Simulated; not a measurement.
# The Zr2N(OH)2 MXene monolayer between two gates, part 2 of 3

How does the Zr2N(OH)2 MXene monolayer take up charge from its gate?

Plane-wave DFT, LDA, built-in PAW.

So far. Step 2 (Relaxation): The lattice constant a goes from 3.217 to 3.210 Å.

## (3) Gated layer, added electrons 0, start network

The slab is cut off from its images along the normal. A charged sheet stands for each gate, the layer takes the opposite charge, and a barrier ahead of the sheet keeps electrons from leaking to it. The uncharged case sets the zero; a dense mesh is needed because few carriers fill a small part of the zone.

The cell differs from the one that the last finished run ended in (c 44.985 → 43.986 Å).

input.yaml

```yaml
crystal:
  lattice:
    - [3.209738367, 0.0, 0.0]
    - [-1.6048691835, 2.7797149653, 0.0]
    - [0.0, 0.0, 43.9857604285]
  atoms:
    - { symbol: H, position: [0.3333333333, 0.6666666667, 0.4205906598] }
    - { symbol: O, position: [0.3333333333, 0.6666666667, 0.4429042182] }
    - { symbol: Zr, position: [0.6666666667, 0.3333333333, 0.4726589294] }
    - { symbol: "N", position: [0.0, 0.0, 0.5] }
    - { symbol: Zr, position: [0.3333333333, 0.6666666667, 0.5273410706] }
    - { symbol: O, position: [0.6666666667, 0.3333333333, 0.5570957818] }
    - { symbol: H, position: [0.6666666667, 0.3333333333, 0.5794093402] }
  periodic: [true, true, false]
  symmetry: { detect: true }
kpoints:
  mp_grid: { grid: [42, 42, 1] }
  band_path:
    path: [[0, 0, 0], [0.5, 0, 0], [0.33333333, 0.33333333, 0], [0, 0, 0]]
    npoints: 16
hamiltonian:
  xc: lda
scf:
  occupations: { method: fermi_dirac, width: 0.05 }
  convergence: { dr2_threshold: 1.0e-10 }
output:
  forces: true
  eigenvalues: true
  dos: { projected: true, e_range: [-3, 3], de: 0.01 }
  write_potential: true
  write_density: true
  volumetric_format: npy
  elf: true
external_charges:
  - { charge: 0, barrier: 10, axis: 3, height: 27.986, sigma: 0.25 }
  - { charge: 0, barrier: 10, axis: 3, height: 16.0, sigma: 0.25 }
```

Launch:

```bash
> dft run input.yaml --threads 4 --pin off --max-ram 12288MiB --backend cpu --events-out ev --progress --plain --runs-dir out
```

Numbers of over 12 decimals in the logs are rounded to 6 here.

Log:

```text
[...]
Crystal: 7 atoms, lattice volume = 392.448 Å³
Basis set: ecut = 420 eV, 7815 PW (Γ)
Bands: 29, of which v1, the nominal top of the filled ones, is band 22 counted from 1 (21 counted from 0)
Symmetry: 6 space group operations
k-points: 169 of 1764 (time reversal used)
[...]
SCF iter   1: F=—  HF=-9677.521412 eV  |F-HF|=—  |Δ(HF+E_count)|=         —  Δρ=4.39e-3  dr2=1.59e-1  ethr=1.77e-3  ⟨swp⟩=15.3  Hψ=41815  notcnv=0  defer=4
[...]
SCF iter  11: F=-9677.504076 eV  HF=-9677.504076 eV  |F-HF|=1.87e-10  |Δ(HF+E_count)|=  3.18e-10  Δρ=1.15e-7  dr2=4.54e-11  ethr=1.00e-12  ⟨swp⟩=18.9  Hψ=49609  notcnv=0
SCF 1 converged in 11 iterations: F = -9677.504076 eV  dr2 = 4.54e-11
[...]
NSCF: frozen V_eff on 49 k-points
[...]
SCF converged after 11 iterations
Free energy (F): -9677.504076 eV
[...]
Internal energy: -9677.485344 eV  (E = F + TS)
E sigma→0 (E₀):  -9677.494710 eV
Entropy (-TS):   -0.018732 eV (-2.676 meV/atom)
Fermi energy:    -1.762181 eV
[...]
--- Forces (eV/Å), atoms and charges each counted from 1 ---
  atom   1  H      0.00000000     0.00000000     0.02243974
  atom   2  O      0.00000000     0.00000000    -0.05587204
  atom   3  Zr     0.00000000    -0.00000000     0.12778637
  atom   4  N      0.00000000     0.00000000     0.00000457
  atom   5  Zr    -0.00000000     0.00000000    -0.12775896
  atom   6  O     -0.00000000    -0.00000000     0.05583647
  atom   7  H     -0.00000000    -0.00000000    -0.02242019
  external charge   1     0.00000000     0.00000000     0.05144877
  external charge   2     0.00000000     0.00000000    -0.05146434
  max |Σ_I F_I| component, the external charges' with the atoms': 3.87e-7 eV/Å
--- Band table (eV; the first three rows and the last of 169) ---
  k-point 0: bands = [... 18 lower, -6.3614, -6.3614, -2.2229, -2.0293, -2.0293, -1.8904, -1.8779, -0.6286, ... 3 higher]
  k-point 1: bands = [... 18 lower, -6.3867, -6.3681, -2.2133, -2.0630, -2.0154, -1.8863, -1.8664, -0.5929, ... 3 higher]
  k-point 2: bands = [... 18 lower, -6.4607, -6.3879, -2.1935, -2.1509, -1.9741, -1.8739, -1.8275, -0.4971, ... 3 higher]
  k-point 168: bands = [... 18 lower, -7.3193, -7.1728, -1.5237, -1.5237, -1.3938, 0.8165, 0.9570, 0.9570, ... 3 higher]
```

The job ended after 90 s (4 threads of Arm Neoverse V1, shared host; peak memory 1.7 GiB; 5.9 min of CPU time).

In the SCF lines HF is the Harris–Foulkes energy and dr2 the Hartree energy of the density residual, in eV; the loop may stop once dr2 is under the threshold and the program's other checks hold. Hψ counts applications of the Hamiltonian.

This step gave:

- energy at zero smearing: -9677.4947 eV
- potential beyond the upper barrier and gate, less the barrier, from the Fermi level: 1.762 eV

Running mean over a fixed 2.8 Å (it still follows the layers) of the planar mean; beyond a gate it holds the 10 eV model barrier. Electron's electrostatic potential energy less the Fermi level against z:

```csv
z (Å),electron's electrostatic potential energy less the Fermi level (eV)
4,11.8
5,11.8
6,11.8
7,11.8
8,11.8
9,11.8
10,11.8
11,11.8
12,11.8
13,11.8
14,11.8
15,10.3
16,6.71
17,2.66
18,-0.312
19,-4.04
20,-9.99
21,-12.3
22,-13.9
23,-12.3
24,-9.94
25,-3.96
26,-0.271
27,2.73
28,6.76
29,10.4
30,11.8
31,11.8
32,11.8
33,11.8
34,11.8
35,11.8
36,11.8
37,11.8
38,11.8
39,11.8
40,11.8
```

The density of states has structure finer than the step of the table below, so its rows give means over 0.2 eV, whole bins alone (the curve runs from -3 to 1.99 eV). Peaks (eV: height): -1.41: 1.88, -0.37: 2.72, -0.10: 2.82, 1.29: 6.03, 1.48: 4.54, 1.77: 7.01, 1.86: 5.61.

Density of states against energy, zero at the Fermi level; means over each step:

| energy (eV) | density of states (states/eV a cell) |
| --- | --- |
| -2.8 | 0.685 |
| -2.6 | 0.733 |
| -2.4 | 0.781 |
| -2.2 | 0.828 |
| -2.0 | 0.878 |
| -1.8 | 0.943 |
| -1.6 | 1.06 |
| -1.4 | 1.28 |
| -1.2 | 0.808 |
| -1.0 | 0.596 |
| -0.8 | 0.458 |
| -0.6 | 0.808 |
| -0.4 | 1.84 |
| -0.2 | 1.81 |
| 0.0 | 2.38 |
| 0.2 | 2.06 |
| 0.4 | 1.91 |
| 0.6 | 1.90 |
| 0.8 | 1.86 |
| 1.0 | 1.90 |
| 1.2 | 2.67 |
| 1.4 | 3.44 |
| 1.6 | 4.85 |
| 1.8 | 5.22 |

Projected DOS per atom over height of the atomic layer and energy from the Fermi level. Layers: H O Zr N Zr O H from below.

Values in states/eV, 22 rows by 7 columns, each cell a mean:
```
0.20 0.15 1.52 0.28 1.52 0.15 0.20
0.21 0.15 1.92 0.43 1.92 0.15 0.21
0.18 0.11 1.12 0.31 1.12 0.11 0.18
0.19 0.11 0.76 0.23 0.76 0.11 0.19
0.18 0.10 0.49 0.08 0.49 0.10 0.18
0.18 0.10 0.49 0.07 0.49 0.10 0.18
0.18 0.11 0.50 0.07 0.50 0.11 0.18
0.19 0.11 0.55 0.07 0.55 0.11 0.19
0.21 0.12 0.63 0.07 0.63 0.12 0.21
0.13 0.08 0.69 0.06 0.69 0.08 0.13
0.08 0.05 0.71 0.06 0.71 0.05 0.08
0.00 0.02 0.32 0.04 0.32 0.02 0.00
0.01 0.01 0.20 0.03 0.20 0.01 0.01
0.01 0.02 0.27 0.04 0.27 0.02 0.01
0.02 0.03 0.42 0.07 0.42 0.03 0.02
0.02 0.04 0.50 0.07 0.50 0.04 0.02
0.01 0.03 0.40 0.05 0.40 0.03 0.01
0.01 0.03 0.38 0.04 0.38 0.03 0.01
0.01 0.03 0.36 0.03 0.36 0.03 0.01
0.01 0.02 0.34 0.03 0.34 0.02 0.01
0.00 0.02 0.32 0.02 0.32 0.02 0.00
0.00 0.01 0.24 0.00 0.24 0.01 0.00
```
Columns: height of the atomic layer (Å) from 18.5 to 25.5 (not evenly spaced); rows upwards: energy from the Fermi level (eV) from -2.98 to 1.97.

Electronic bands along the path, in eV, zero at the Fermi level:

| point | band 18 | band 19 | band 20 | band 21 | band 22 | band 23 | band 24 | band 25 |
| --- | --- | --- | --- | --- | --- | --- | --- | --- |
| Γ | -6.03 | -4.60 | -4.60 | -0.46 | -0.27 | -0.27 | -0.13 | -0.12 |
| halfway | -5.83 | -5.44 | -4.92 | -1.97 | 0.36 | 0.66 | 1.05 | 1.09 |
| M | -5.57 | -5.33 | -4.78 | -2.97 | 1.26 | 2.49 | 2.93 | 2.93 |
| halfway | -5.49 | -5.49 | -5.33 | -1.89 | 1.56 | 1.57 | 1.83 | 2.99 |
| K | -5.56 | -5.56 | -5.41 | 0.24 | 0.24 | 0.37 | 2.58 | 2.72 |
| halfway | -5.77 | -5.42 | -5.30 | -1.41 | -0.61 | 0.99 | 1.16 | 1.86 |
| Γ | -6.03 | -4.60 | -4.60 | -0.46 | -0.27 | -0.27 | -0.13 | -0.12 |

Force by atom:

```csv
atom,x (eV/Å),y (eV/Å),z (eV/Å),size
H1,0.000,0.000,0.022,0.022
O2,0.000,0.000,-0.056,0.056
Zr3,0.000,0.000,0.128,0.128
N4,0.000,0.000,0.000,0.000
Zr5,0.000,0.000,-0.128,0.128
O6,0.000,0.000,0.056,0.056
H7,0.000,0.000,-0.022,0.022
```

Electrostatic potential energy in the ca plane at fractional y = 0.333, with atoms of Zr and O and H within 0.2 Å of it. With pseudopotentials it is smooth inside the atoms' cores, unlike the true potential.

Ten even steps from '0' (-53 eV) to '9' (10 eV), each cell a mean:
```
99999999999999988888888876423577777777777788
99999999999999988888888874000267877751144678
99999999999999988888888763000157887730010378
99999999999999988888888874100267777752255678
99999999999999988888888876534577776777778888
99999999999999988888888887777777765677888888
99999999999999988888888888777777655577888888
99999999999999988888888887767777765677888888
```
Columns run along c (16.0 Å, from fractional 0.25 to 0.61 of the cell; values clipped at the 3rd and 97th percentile), rows up along a (3.2 Å). Atoms in or near the plane, at fractional coordinates: Zr at (0.47, 0.67), O at (0.56, 0.67), H at (0.58, 0.67).

ELF in the ca plane at fractional y = 0.333, with atoms of Zr and O and H within 0.2 Å of it. It is the smooth field of the valence electrons, not physical close to the nuclei.

Ten even steps from '0' (0.00) to '9' (0.96), each cell a mean:
```
00000000000000011100001211576323211147754310
00000000000000011100000015867622221377788851
00000000000000011100000026724742321475489962
00000000000000011100000014767622211378778741
00000000000000011100001221465223211147753210
00000000000000011100113553111354223212210000
00000000000000011100124664112565224310000000
00000000000000011100113552111344223212321000
```
Columns run along c (16.0 Å, from fractional 0.25 to 0.61 of the cell), rows up along a (3.2 Å). Atoms in or near the plane, at fractional coordinates: Zr at (0.47, 0.67), O at (0.56, 0.67), H at (0.58, 0.67).

Valence density in the ca plane at fractional y = 0.333, with atoms of Zr and O and H within 0.2 Å of it. It is the smooth field of the valence electrons, not physical close to the nuclei.

Ten steps, logarithmic in the rise over the least value, from '0' (0.0 e/Å³) to '9' (6.2 e/Å³), each cell a mean:
```
00000000000000000000001234676543333345543100
00000000000000000000001136888743222479975310
00000000000000000000000136888853222479987520
00000000000000000000001135888743323468865310
00000000000000000000011234566543333345542100
00000000000000000000012333333444445433211000
00000000000000000000113443323445455432110000
00000000000000000000012333334444444433221000
```
Columns run along c (16.0 Å, from fractional 0.25 to 0.61 of the cell), rows up along a (3.2 Å). Atoms in or near the plane, at fractional coordinates: Zr at (0.47, 0.67), O at (0.56, 0.67), H at (0.58, 0.67).

There is no gap.

## (4) Gated layer, added electrons 3×10¹³ per cm², start atoms

input.yaml, the sections that differ from step 3:

```yaml
total_charge: -0.026766
kpoints:
  mp_grid: { grid: [42, 42, 1] }
output:
  forces: true
  eigenvalues: true
  write_potential: true
  write_density: true
  volumetric_format: npy
external_charges:
  - { charge: 0, barrier: 10, axis: 3, height: 27.986, sigma: 0.25 }
  - { charge: 0.013383, axis: 3, height: 29.486, sigma: 0.33 }
  - { charge: 0, barrier: 10, axis: 3, height: 16.0, sigma: 0.25 }
  - { charge: 0.013383, axis: 3, height: 14.5, sigma: 0.33 }
# crystal, hamiltonian, scf: as in step 3
```

Log:

```text
[...]
Crystal: 7 atoms, lattice volume = 392.448 Å³
Basis set: ecut = 420 eV, 7815 PW (Γ)
Bands: 29, of which v1, the nominal top of the filled ones, is band 22 counted from 1 (21 counted from 0)
Symmetry: 6 space group operations
k-points: 169 of 1764 (time reversal used)
[...]
SCF iter   1: F=—  HF=-9684.707492 eV  |F-HF|=—  |Δ(HF+E_count)|=         —  Δρ=6.10e-2  dr2=2.54e1  ethr=3.10e-3  ⟨swp⟩=14.4  Hψ=43597  notcnv=0  defer=15
[...]
SCF iter  15: F=-9677.543077 eV  HF=-9677.543077 eV  |F-HF|=1.46e-11  |Δ(HF+E_count)|=  4.93e-10  Δρ=5.87e-8  dr2=2.79e-11  ethr=1.00e-12  ⟨swp⟩=25.7  Hψ=59651  notcnv=0
SCF 1 converged in 15 iterations: F = -9677.543077 eV  dr2 = 2.79e-11
[...]
SCF converged after 15 iterations
Free energy (F): -9677.543077 eV
[...]
Internal energy: -9677.524298 eV  (E = F + TS)
E sigma→0 (E₀):  -9677.533687 eV
Entropy (-TS):   -0.018779 eV (-2.683 meV/atom)
Fermi energy:    -1.103076 eV
[...]
--- Forces (eV/Å), atoms and charges each counted from 1 ---
  atom   1  H     -0.00000000     0.00000000    -0.01660303
  atom   2  O     -0.00000000     0.00000000     0.03086188
  atom   3  Zr     0.00000000    -0.00000000     0.08083062
  atom   4  N      0.00000000     0.00000000     0.00000506
  atom   5  Zr    -0.00000000     0.00000000    -0.08080274
  atom   6  O      0.00000000    -0.00000000    -0.03089454
  atom   7  H      0.00000000    -0.00000000     0.01662063
  external charge   1     0.00000000     0.00000000     0.06546049
  external charge   2     0.00000000     0.00000000    -0.00181050
  external charge   3     0.00000000     0.00000000    -0.06547911
  external charge   4     0.00000000     0.00000000     0.00181050
  max |Σ_I F_I| component, the external charges' with the atoms': 7.40e-7 eV/Å
--- Band table (eV; the first three rows and the last of 169) ---
  k-point 0: bands = [... 18 lower, -5.6816, -5.6816, -1.5919, -1.3629, -1.3629, -1.2773, -1.2184, 0.0413, ... 3 higher]
  k-point 1: bands = [... 18 lower, -5.7071, -5.6885, -1.5816, -1.3969, -1.3490, -1.2727, -1.2077, 0.0771, ... 3 higher]
  k-point 2: bands = [... 18 lower, -5.7815, -5.7084, -1.5550, -1.4902, -1.3077, -1.2590, -1.1712, 0.1733, ... 3 higher]
  k-point 168: bands = [... 18 lower, -6.6450, -6.5083, -0.8569, -0.8569, -0.7222, 1.4901, 1.6273, 1.6273, ... 3 higher]
```

The job ended after 1.9 min (4 threads; peak memory 1.6 GiB).

Numbers from this step:

| Property | Result |
| --- | --- |
| energy at zero smearing | -9677.5337 eV |
| potential beyond the upper barrier and gate, less the barrier, from the Fermi level | 1.103 eV |

Force by atom:

```csv
atom,x (eV/Å),y (eV/Å),z (eV/Å),size
H1,0.0000,0.0000,-0.0166,0.0166
O2,0.0000,0.0000,0.0309,0.0309
Zr3,0.0000,0.0000,0.0808,0.0808
N4,0.0000,0.0000,0.0000,0.0000
Zr5,0.0000,0.0000,-0.0808,0.0808
O6,0.0000,0.0000,-0.0309,0.0309
H7,0.0000,0.0000,0.0166,0.0166
```

Against the uncharged case this takes +0.66 V.

## (5) Gated layer, added electrons -3×10¹³ per cm², start atoms

input.yaml: that of step 4 with these lines changed.

```diff
@@ -15,3 +15,3 @@
   symmetry: { detect: true }
-total_charge: -0.026766
+total_charge: 0.026766
 kpoints:
@@ -31,4 +31,4 @@
   - { charge: 0, barrier: 10, axis: 3, height: 27.986, sigma: 0.25 }
-  - { charge: 0.013383, axis: 3, height: 29.486, sigma: 0.33 }
+  - { charge: -0.013383, axis: 3, height: 29.486, sigma: 0.33 }
   - { charge: 0, barrier: 10, axis: 3, height: 16.0, sigma: 0.25 }
-  - { charge: 0.013383, axis: 3, height: 14.5, sigma: 0.33 }
+  - { charge: -0.013383, axis: 3, height: 14.5, sigma: 0.33 }
```

Log:

```text
[...]
Crystal: 7 atoms, lattice volume = 392.448 Å³
Basis set: ecut = 420 eV, 7815 PW (Γ)
Bands: 29, of which v1, the nominal top of the filled ones, is band 21 counted from 1 (20 counted from 0)
Symmetry: 6 space group operations
k-points: 169 of 1764 (time reversal used)
[...]
--- Band table (eV; the first three rows and the last of 169) ---
  k-point 0: bands = [... 17 lower, -8.4992, -7.0486, -7.0486, -2.8629, -2.7024, -2.7024, -2.5417, -2.5096, ... 4 higher]
  k-point 1: bands = [... 17 lower, -8.4405, -7.0738, -7.0553, -2.8542, -2.7359, -2.6885, -2.5293, -2.5057, ... 4 higher]
  k-point 2: bands = [... 17 lower, -8.3459, -7.1473, -7.0748, -2.8499, -2.8102, -2.6473, -2.4974, -2.4847, ... 4 higher]
  k-point 168: bands = [... 17 lower, -8.0005, -8.0004, -7.8440, -2.1973, -2.1973, -2.0725, 0.1356, 0.2796, ... 4 higher]
[key lines of the parts left out:]
SCF converged after 17 iterations
Free energy (F): -9677.448703 eV
Fermi energy:    -2.427471 eV
```

It took 1.9 min on 4 threads; peak memory 1.6 GiB; 7.6 min of CPU time.

Against the uncharged case this takes -0.67 V.

## (6) Gated layer, added electrons 8×10¹³ per cm², start atoms

input.yaml: that of step 5 with these lines changed.

```diff
@@ -15,3 +15,3 @@
   symmetry: { detect: true }
-total_charge: 0.026766
+total_charge: -0.071378
 kpoints:
@@ -31,4 +31,4 @@
   - { charge: 0, barrier: 10, axis: 3, height: 27.986, sigma: 0.25 }
-  - { charge: -0.013383, axis: 3, height: 29.486, sigma: 0.33 }
+  - { charge: 0.035689, axis: 3, height: 29.486, sigma: 0.33 }
   - { charge: 0, barrier: 10, axis: 3, height: 16.0, sigma: 0.25 }
-  - { charge: -0.013383, axis: 3, height: 14.5, sigma: 0.33 }
+  - { charge: 0.035689, axis: 3, height: 14.5, sigma: 0.33 }
```

Log:

```text
[...]
Crystal: 7 atoms, lattice volume = 392.448 Å³
Basis set: ecut = 420 eV, 7815 PW (Γ)
Bands: 29, of which v1, the nominal top of the filled ones, is band 22 counted from 1 (21 counted from 0)
Symmetry: 6 space group operations
k-points: 169 of 1764 (time reversal used)
[...]
--- Band table (eV; the first three rows and the last of 169) ---
  k-point 0: bands = [... 18 lower, -4.5663, -4.5663, -0.5604, -0.2713, -0.2682, -0.2682, -0.1313, 1.1418, ... 3 higher]
  k-point 1: bands = [... 18 lower, -4.5920, -4.5733, -0.5493, -0.3048, -0.2636, -0.2543, -0.1218, 1.1778, ... 3 higher]
  k-point 2: bands = [... 18 lower, -4.6669, -4.5935, -0.5179, -0.4002, -0.2488, -0.2129, -0.0883, 1.2746, ... 3 higher]
  k-point 168: bands = [... 18 lower, -5.5376, -5.4165, 0.2386, 0.2386, 0.3802, 2.5956, 2.7278, 2.7278, ... 3 higher]
[key lines of the parts left out:]
SCF converged after 17 iterations
Free energy (F): -9677.572152 eV
Fermi energy:    -0.019155 eV
```

It took 2.1 min on 4 threads; peak memory 1.7 GiB; 8.2 min of CPU time.

Against the uncharged case this takes +1.74 V.

## (7) Gated layer, added electrons -8×10¹³ per cm², start atoms

input.yaml: that of step 6 with these lines changed.

```diff
@@ -15,3 +15,3 @@
   symmetry: { detect: true }
-total_charge: -0.071378
+total_charge: 0.071378
 kpoints:
@@ -31,4 +31,4 @@
   - { charge: 0, barrier: 10, axis: 3, height: 27.986, sigma: 0.25 }
-  - { charge: 0.035689, axis: 3, height: 29.486, sigma: 0.33 }
+  - { charge: -0.035689, axis: 3, height: 29.486, sigma: 0.33 }
   - { charge: 0, barrier: 10, axis: 3, height: 16.0, sigma: 0.25 }
-  - { charge: 0.035689, axis: 3, height: 14.5, sigma: 0.33 }
+  - { charge: -0.035689, axis: 3, height: 14.5, sigma: 0.33 }
```

Log:

```text
[...]
Crystal: 7 atoms, lattice volume = 392.448 Å³
Basis set: ecut = 420 eV, 7815 PW (Γ)
Bands: 29, of which v1, the nominal top of the filled ones, is band 21 counted from 1 (20 counted from 0)
Symmetry: 6 space group operations
k-points: 169 of 1764 (time reversal used)
[...]
--- Band table (eV; the first three rows and the last of 169) ---
  k-point 0: bands = [... 17 lower, -9.6984, -8.2183, -8.2183, -3.9572, -3.8477, -3.8477, -3.6598, -3.5571, ... 4 higher]
  k-point 1: bands = [... 17 lower, -9.6269, -8.2432, -8.2248, -3.9506, -3.8809, -3.8339, -3.6456, -3.5534, ... 4 higher]
  k-point 2: bands = [... 17 lower, -9.5265, -8.3159, -8.2439, -3.9876, -3.9177, -3.7927, -3.6010, -3.5415, ... 4 higher]
  k-point 168: bands = [... 17 lower, -9.1589, -9.1589, -8.9861, -3.3434, -3.3434, -3.2278, -1.0239, -0.8728, ... 4 higher]
[key lines of the parts left out:]
SCF converged after 17 iterations
Free energy (F): -9677.319469 eV
Fermi energy:    -3.558858 eV
```

Elapsed: 1.9 min, on 4 threads; peak memory 1.7 GiB; 7.6 min of CPU time.

Against the uncharged case this takes -1.80 V.

[end of part 2 of 3]

[Logs are printed without paths, hosts, clocks, repeated set-up lines and the standing remarks that a program may print on its own settings, such as how far it seeks lower states.]

[Hosts, paths, dates, database ids (printed as entryN), source tags and the programs' standing remarks are cut or masked in the printed files.]

[Maps of the electrostatic potential energy from the program leave out the sawtooth potential of an applied field or a dipole correction, so their vacuum need not be flat; planar profiles and work functions include it.]
